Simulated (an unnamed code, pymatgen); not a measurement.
## Powder pattern of YTi

Space group Cmcm (no. 63), a = 4.5918 Å, b = 11.3322 Å, c = 4.0688 Å.

| site | atom | x | y | z |
| --- | --- | --- | --- | --- |
| 4c | Y | 1/2 | 0.3705 | 3/4 |
| 4c | Ti | 1/2 | 0.0704 | 3/4 |

The structure is made up (other elements in a known structure type) and was relaxed with DFT (r2SCAN) in that symmetry; it need not be stable.

Predict the lines for neutrons of λ = 1.622 Å, 5° to 80° (lines of intensity 1 or more), with isotropic B of 0.88 Å² (Y) and 1.04 Å² (Ti).

```tsv
2θ (°)	d (Å)	I	hkl
16.458	5.6661	8.5	020
21.972	4.2557	100.0	110
28.410	3.3049	91.4	021
32.015	2.9409	23.2	111
32.283	2.9172	17.1	130
33.269	2.8330	15.3	040
40.007	2.3708	2.5	131
40.831	2.3250	2.6	041
41.371	2.2959	3.8	200
44.808	2.1279	2.3	220
46.987	2.0344	3.0	002
47.037	2.0324	14.2	150
50.120	1.9147	1.9	022
50.859	1.8887	2.5	060
50.949	1.8856	58.5	221
52.444	1.8354	36.3	112
52.982	1.8182	40.2	151
54.087	1.7837	12.0	240
56.511	1.7131	8.2	061
58.158	1.6687	11.1	132
58.784	1.6525	10.3	042
59.529	1.6336	2.5	241
64.171	1.5268	1.7	170
64.367	1.5226	3.4	202
64.642	1.5168	12.3	310
66.944	1.4705	2.2	222
67.562	1.4586	3.0	260
68.673	1.4378	14.1	152
69.131	1.4294	6.2	171
69.585	1.4213	5.4	311
69.737	1.4186	4.0	330
69.854	1.4165	8.8	080
71.736	1.3841	2.7	062
72.409	1.3730	10.6	261
74.412	1.3412	13.7	242
75.884	1.3190	14.3	023
77.747	1.2922	4.5	113
79.489	1.2684	5.5	350
```

The strongest lines are 110 at 21.97°, 021 at 28.41° and 221 at 50.95°. These are simulated lines (pymatgen; kinematic powder neutron diffraction, constant wavelength, bound coherent scattering lengths of natural elements, Lorentz factor 1/(sin² θ cos θ), nuclear scattering alone).

Intensity goes as |F|² × multiplicity × Lorentz factor, with F = Σ b exp(−B s²) × Σ exp 2πi(hx + ky + lz) over the elements, s = sin θ/λ (b in fm):

| hkl | s (Å⁻¹) | Y: b·T × phase sum | Ti: b·T × phase sum | abs F | m | L | I |
| --- | --- | --- | --- | --- | --- | --- | --- |
| 110 | 0.117 | 7.66 × (2.75) | -3.39 × (-3.62) | 33.3 | 4 | 28.0 | 100.0 |
| 060 | 0.265 | 7.29 × (0.67) | -3.20 × (-3.53) | 16.2 | 2 | 6.0 | 2.5 |
| 111 | 0.170 | 7.56 × (-2.91) | -3.34 × (-1.71) | 16.2 | 8 | 13.7 | 23.2 |

For 110, |F| is 75 % of what all atoms in phase would give; for 060 it is 39 %.

Wall times of the underlying runs (YTi), all on 4 threads of AMD EPYC 7B13 (Zen 3), shared host:

| program | run | level | atoms | k-mesh | cutoff | wall time |
| --- | --- | --- | --- | --- | --- | --- |
| pymatgen | neutron powder pattern | – | – | – | – | 1.3 s |
| unnamed code | cell relaxation | r2SCAN | 4 | 7×7×7 | 500 eV | 35 s |

[Logs are printed without paths, hosts, clocks, repeated set-up lines and the standing remarks that a program may print on its own settings, such as how far it seeks lower states.]

[A formula made up here can match a known compound.]
